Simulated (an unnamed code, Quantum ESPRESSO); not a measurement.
# Evanescent states of MgSe, rock salt type, lattice constant set to 5.345 Å, part 3 of 4

Wanted: the complex band structure of MgSe, rock salt type, lattice constant set to 5.345 Å, as for a tunnel barrier.

Quantum ESPRESSO 7.5; plane-wave DFT, PBE, PseudoDojo norm-conserving pseudopotentials; cross-check by the unnamed code with PAW datasets.

So far. Step 2 (Ground state): The run needed 10 iterations to bring the estimated error under 1e-09 Ry.

The structure was built from a prototype and need not be the compound's stable phase.

## Step 3: Complex band structure (continued)

Level of this step: complex band structure by pwcond; plane-wave DFT, PBE, PseudoDojo norm-conserving pseudopotentials (Quantum ESPRESSO).

K across = (1/2, 1/2) in the cell's reciprocal vectors; values within 0.0025 1/Å of each other count once, columns are sorted by size at each energy, a dash where no further value was kept. Table of Im kz of the slowest decaying states by energy, zero at the highest filled level of the SCF mesh:

```
energy (eV)  decay 1 (Å⁻¹)  decay 2 (Å⁻¹)  decay 3 (Å⁻¹)
      -2.07           2.12           2.12           2.28
      -1.61          0.179          0.183           2.09
      -1.15          0.249           0.26           2.06
      -0.69          0.274          0.303           2.04
      -0.46          0.278          0.317           2.02
       0.00          0.275          0.335           1.99
       0.46          0.257          0.341           1.96
       0.92          0.226          0.339           1.93
       1.38          0.174          0.178          0.328
       1.84          0.068          0.079          0.309
       2.30          0.282           1.84           1.85
       2.53          0.264           1.83           1.83
       2.99          0.218           1.80           1.80
       3.45          0.149           1.77           1.77
       3.91           1.74           1.74           1.83
       4.37           1.70           1.71           1.77
       4.83          0.009          0.032           1.67
       5.29          0.092          0.096           1.64
       5.52          0.105          0.108           1.62
       5.98          0.114           1.57           1.59
       6.44          0.105           1.51           1.55
       6.90          0.076           1.46           1.52
```

K across = (1/4, 0) in the cell's reciprocal vectors; values within 0.0025 1/Å of each other count once, columns are sorted by size at each energy, a dash where no further value was kept. Im kz of the slowest decaying states against energy, zero at the highest filled level of the SCF mesh:

```
energy (eV)  decay 1 (Å⁻¹)  decay 2 (Å⁻¹)  decay 3 (Å⁻¹)
      -2.07           0.09          0.476          0.978
      -1.84          0.123          0.357          0.952
      -1.38          0.135            0.9           1.45
      -1.15          0.118          0.874           1.43
      -0.92          0.067          0.847           1.40
      -0.46          0.792           1.35           1.41
      -0.23          0.104          0.764           1.32
       0.00           0.17          0.735           1.30
       0.46          0.239          0.379          0.675
       0.69           0.26          0.437          0.644
       0.92          0.276          0.484          0.612
       1.38          0.297          0.543          0.555
       1.61          0.302          0.505          0.585
       1.84          0.304          0.465          0.612
       2.30          0.301          0.373          0.669
       2.53          0.295          0.318          0.706
       2.99          0.155          0.274           0.77
       3.22          0.259          0.755           1.01
       3.45          0.239          0.738          0.981
       3.91          0.177          0.701           0.91
       4.14          0.124          0.681          0.872
       4.37          0.659          0.831          0.912
       4.83          0.072           0.61          0.744
       5.06          0.091          0.101          0.583
       5.29          0.108          0.122          0.554
       5.75          0.078          0.138          0.488
       5.98          0.134          0.425           0.45
       6.21          0.121          0.302          0.407
       6.67          0.056          0.174          0.301
       6.90          0.196          0.228          0.512
```

## Step 4: Complex band structure, with epsproj = 0.001

How much does a setting matter? One run is repeated with a change.

File cbs.w.in:

```
&inputcond
  outdir = './out'
  prefixl = 'scf'
  band_file = 'cbs.w'
  ikind = 0
  ewind = 4.0
  epsproj = 0.001
  nz1 = 7
  energy0 = 6.9
  denergy = -0.23
/
4
  0.00000000 0.00000000 1.00000000
  0.50000000 0.00000000 1.00000000
  0.50000000 0.50000000 1.00000000
  0.25000000 0.00000000 1.00000000
40
```

Launch:

```
$ OMP_NUM_THREADS=1 mpirun -n 2 pwcond.x -in cbs.w.in > cbs.w.out
```

Log:

```text
[banner, memory and clock lines left out]
Program PWCOND v.7.5 starts
[citation notice left out]

[...]
./out/scf.save/

     IMPORTANT: XC functional enforced from input :
     Exchange-correlation= PBE
                           (   1   4   3   4   0   0   0)
     Any further DFT definition will be discarded
     Please, verify this is what you really want

     Reading collected, re-writing distributed wavefunctions

===== INPUT FILE containing the left lead =====

     GEOMETRY:

     lattice parameter (alat)  =       7.1422  a.u.
     the volume                =     515.2402 (a.u.)^3
     the cross section         =      51.0109 (a.u.)^2
     l of the unit cell        =       1.4142 (alat)
     number of atoms/cell      =            4
     number of atomic types    =            2

     crystal axes: (cart. coord. in units of alat)
               a(1) = (  1.0000  0.0000  0.0000 )
               a(2) = (  0.0000  1.0000  0.0000 )
               a(3) = (  0.0000  0.0000  1.4142 )

   Cartesian axes

     site n.     atom                  positions (alat units)
          1        Mg     tau(  1)=(  0.0000  0.0000  1.4142  )
          2        Se     tau(  2)=(  0.5000  0.5000  1.4142  )
          3        Mg     tau(  3)=(  0.5000  0.5000  0.7071  )
          4        Se     tau(  4)=(  0.0000  0.0000  0.7071  )

     nr1s                      =           45
     nr2s                      =           45
     nr3s                      =           60
     nr1sx                     =           45
     nr2sx                     =           45
     nr3sx                     =           60
     nr1                       =           45
     nr2                       =           45
     nr3                       =           60
     nr1x                      =           45
     nr2x                      =           45
     nr3x                      =           60

 _______________________________
  Radii of nonlocal spheres:

     type       ibeta     ang. mom.          radius (alat units)
       Mg         1         0                    0.1610
       Mg         2         0                    0.1610
       Mg         3         1                    0.2156
       Mg         4         1                    0.2170
       Se         1         0                    0.2506
       Se         2         0                    0.2562
       Se         3         1                    0.2114
       Se         4         1                    0.2114
       Se         5         2                    0.2646
       Se         6         2                    0.2660
----- General information -----

----- Complex band structure calculation -----

     nrx                       =           45
     nry                       =           45
     nz1                       =            7

     energy0               =         6.9E+00
     denergy               =        -2.3E-01
     nenergy               =         40
     ecut2d                =         7.8E+01
     ewind                 =         4.0E+00
     epsproj               =         1.0E-03

     number of k_|| points=    4
                       cryst. coord.
        k(    1) = (   0.0000000   0.0000000), wk =   0.2500000
        k(    2) = (   0.5000000   0.0000000), wk =   0.2500000
        k(    3) = (   0.5000000   0.5000000), wk =   0.2500000
        k(    4) = (   0.2500000   0.0000000), wk =   0.2500000
----- Information about left lead -----

     nocros                   =           26
     noins                    =           26
     norb                     =           78
     norbf                    =           78
     nrz                      =           60

      iorb      type   ibeta   ang. mom.   m       position (alat)
        1        1       1        0        1   taunew(   1)=(  0.0000  0.0000  0.0000)
        2        1       2        0        1   taunew(   2)=(  0.0000  0.0000  0.0000)
[...]
78        2       6        2        5   taunew(  78)=(  0.5000  0.5000  1.4142)
    k slab    z(k)  z(k+1)     crossing(iorb=1,norb)
    1   0.0000 0.0236 0.0236   111111111111111111111111110000000000000000000000000000000000000000000000000000
    2   0.0236 0.0471 0.0236   111111111111111111111111110000000000000000000000000000000000000000000000000000
[...]
60   1.3906 1.4142 0.0236   000000000000000000000000000000000000000000000000000011111111111111111111111111
 ngper, shell number =          317          44
 ngper, n2d =          317          56
---  E-Ef =    6.9000000  k =    0.0000000   0.0000000
---  ie =          1  ik =          1
 Nchannels of the left tip =            1
 Right moving states:
   k1(2pi/a)   k2(2pi/a)   E-Ef (eV)
  -0.2206123   0.0000000   6.9000000
 Left moving states:
   k1(2pi/a)   k2(2pi/a)   E-Ef (eV)
   0.2206123   0.0000000   6.9000000

---  E-Ef =    6.6700000  k =    0.0000000   0.0000000
---  ie =          2  ik =          1
 Nchannels of the left tip =            1
 Right moving states:
   k1(2pi/a)   k2(2pi/a)   E-Ef (eV)
  -0.2575747   0.0000000   6.6700000
 Left moving states:
   k1(2pi/a)   k2(2pi/a)   E-Ef (eV)
   0.2575747   0.0000000   6.6700000
[... further energies and points left out ...]
---  E-Ef =   -1.8400000  k =    0.2500000   0.0000000
---  ie =         39  ik =          4
 Nchannels of the left tip =            1
 Right moving states:
   k1(2pi/a)   k2(2pi/a)   E-Ef (eV)
   0.3532490   0.0000000  -1.8400000
 Left moving states:
   k1(2pi/a)   k2(2pi/a)   E-Ef (eV)
  -0.3532490   0.0000000  -1.8400000

---  E-Ef =   -2.0700000  k =    0.2500000   0.0000000
---  ie =         40  ik =          4
 Nchannels of the left tip =            1
 Right moving states:
   k1(2pi/a)   k2(2pi/a)   E-Ef (eV)
   0.3148881   0.0000000  -2.0700000
 Left moving states:
   k1(2pi/a)   k2(2pi/a)   E-Ef (eV)
  -0.3148881   0.0000000  -2.0700000

[...]
```

The changed values were drawn from a wide range, not chosen for quality; the comparison shows what they did here together.

Beside the run it was changed from:

```
                                       quantity  this run  unchanged run  difference
peak of the smallest κ at the zone centre (Å⁻¹)      0.18           0.18           0
       peak of the smallest κ at (1/2, 0) (Å⁻¹)     0.285          0.282      0.0030
     peak of the smallest κ at (1/2, 1/2) (Å⁻¹)     0.284          0.278      0.0060
```

The physical values in this table move by up to 2.2 %.

(Continued in part 4 of 4.)

[Logs are printed without paths, hosts, clocks, repeated set-up lines and the standing remarks that a program may print on its own settings, such as how far it seeks lower states.]

[Hosts, paths, dates, database ids (printed as entryN), source tags and the programs' standing remarks are cut or masked in the printed files.]

[Maps of the electrostatic potential energy from the unnamed code leave out the sawtooth potential of an applied field or a dipole correction, so their vacuum need not be flat; planar profiles and work functions include it.]
